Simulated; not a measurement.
Rows from a G0W0 calculation on Hf2CO2 (MXene monolayer) (G0W0 on PBE, plane waves, PAW; PAW set soft_1; 6×6×1 mesh, 240 empty bands, screening to 50 eV, PAW set soft_1 files), in eV. Spin-orbit coupling is left out.

| row | Σx | Σc | Vxc | Z |
| --- | --- | --- | --- | --- |
| A | -19.61 | 2.49 | -17.01 | 0.74 |
| B | -11.23 | -4.75 | -16.98 | 0.74 |
| C | -19.86 | 2.15 | -17.73 | 0.74 |
| D | -11.64 | -4.28 | -16.86 | 0.76 |
| E | -12.85 | -3.06 | -16.71 | 0.76 |
| F | -21.06 | 3.12 | -17.75 | 0.73 |

Which rows are filled states and which are empty ones, and how can one tell?

Filled: A, C and F. Empty: B, D and E. The sign of Σc tells: for a filled state bare exchange, which holds its interaction with itself, lies below Vxc (Σx − Vxc is -2.1 eV or lower here) and screening gives part back as a positive Σc. For an empty state Σx lies above Vxc (+3.9 eV or more) and the Coulomb hole leaves Σc negative.

Wall times in the study that this comes from, which may hold more runs than are used here (Hf2CO2, cutoff 420 eV), on shared hosts:

| run | level | atoms | k-mesh | empty bands | screening cutoff | frequencies | hardware | wall time |
| --- | --- | --- | --- | --- | --- | --- | --- | --- |
| SCF and bands | PBE | 5 | 6×6×1 | – | – | – | 8 threads of Arm Neoverse V1 | 4.5 s |
| G0W0 | PBE | 5 | 6×6×1 | 240 | 50 eV | contour deformation | 8 threads of Arm Neoverse V1 | 40 s |
| SCF and bands | HSE06 | 5 | 6×6×1 | – | – | – | 8 threads of Arm Neoverse V1 | 43 s |
| SCF and bands | PBE, spin-orbit | 5 | 6×6×1 | – | – | – | 8 threads of Arm Neoverse V1 | 14 s |
| G0W0 | PBE | 5 | 6×6×1 | 100 | 28 eV | contour deformation | 8 threads of Arm Neoverse V1 | 17 s |
| cell relaxation | PBE-D3(BJ) | 10 | 9×9×1 | – | – | – | 8 threads of Arm Neoverse V1 | 89 s |
| SCF and bands | PBE | 10 | 6×6×1 | – | – | – | 8 threads of Arm Neoverse V1 | 9.4 s |
| SCF | PBE | 10 | 12×12×1 | – | – | – | 8 threads of Arm Neoverse V1 | 16 s |
| G0W0 | PBE | 10 | 6×6×1 | 338 | 50 eV | contour deformation | 8 threads of Arm Neoverse V1 | 2.8 min |
| SCF and bands | HSE06 | 10 | 6×6×1 | – | – | – | 8 threads of Arm Neoverse V1 | 1.9 min |
| SCF and bands | PBE, spin-orbit | 10 | 6×6×1 | – | – | – | 8 threads of Arm Neoverse V1 | 57 s |
| G0W0 | PBE | 10 | 6×6×1 | 141 | 28 eV | contour deformation | 8 threads of Arm Neoverse V1 | 67 s |
| cell relaxation | PBE-D3(BJ) | 5 | 9×9×1 | – | – | – | 4 threads of Arm Neoverse V2 | 21 s |

[Runs of the session that timed out or met a known fault of the program may be left out.]

[Cells called generated may have been cut or substituted from an entry of the Crystallography Open Database or the Materials Project.]

[Hosts, paths, dates, database ids (printed as entryN), source tags and the programs' standing remarks are cut or masked in the printed files.]
